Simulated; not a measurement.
Computed results, one entry a study.

```xyz
12
Lattice="4.997 0.000 0.000 2.498 4.327 0.000 0.000 0.000 24.511" Properties=species:S:1:pos:R:3 subject="Simulated STM of Au(111)-(√3×√3)R30°-Ag surface alloy" method="plane-wave DFT, PBEsol, built-in PAW; Tersoff-Hamann images (and 1 further level or step)" program="unnamed code" settings_of_one_run="cutoff 420 eV, 18×18×1 k-mesh, Fermi-Dirac occupations, smearing width 0.05 eV, surface Au(111)-(√3×√3)R30°-Ag surface alloy, biases (-0.3, -1, -2, 0.3, 1, 2) V, heights (3.5) Å, PAW set soft 2" cost="4 runs, 2.9 min in all on 4 threads of Intel Xeon Platinum 8375C at 2.90GHz (Ice Lake), shared host (the runs of this entry)" notes="The program’s warnings: xc potential rough in thin density. The in-plane cell was held at the value typed in, not relaxed. Spin-orbit coupling is left out, which matters for the bands of elements this heavy." work_function="5.11 eV" filled_states_sample_bias_minus_0p3_v_setpoint_the_mean_density_at_3p5_a="corrugation 0.069 Å, highest over Au" filled_states_sample_bias_minus_1_v_setpoint_the_mean_density_at_3p5_a="corrugation 0.069 Å, highest over Au" filled_states_sample_bias_minus_2_v_setpoint_the_mean_density_at_3p5_a="corrugation 0.087 Å, highest over Au" empty_states_sample_bias_plus_0p3_v_setpoint_the_mean_density_at_3p5_a="corrugation 0.068 Å, highest over Au" empty_states_sample_bias_plus_1_v_setpoint_the_mean_density_at_3p5_a="corrugation 0.048 Å, highest over Au" empty_states_sample_bias_plus_2_v_setpoint_the_mean_density_at_3p5_a="corrugation 0.042 Å, highest over Au"
Au    0.000    0.000    8.500
Au    2.498    1.442    8.500
Au    4.997    2.885    8.500
Au    1.666    2.885   10.856
Au    1.666    0.000   10.856
Au    4.164    1.442   10.856
Au    0.827    1.453   13.206
Au    3.343    2.885   13.206
Au    3.325   -0.010   13.206
Au    0.000    0.000   15.553
Au    2.498    1.442   15.553
Ag    4.997    2.885   15.610
```

[Logs are printed without paths, hosts, clocks, repeated set-up lines and the standing remarks that a program may print on its own settings, such as how far it seeks lower states.]

[Hosts, paths, dates, database ids (printed as entryN), source tags and the programs' standing remarks are cut or masked in the printed files.]
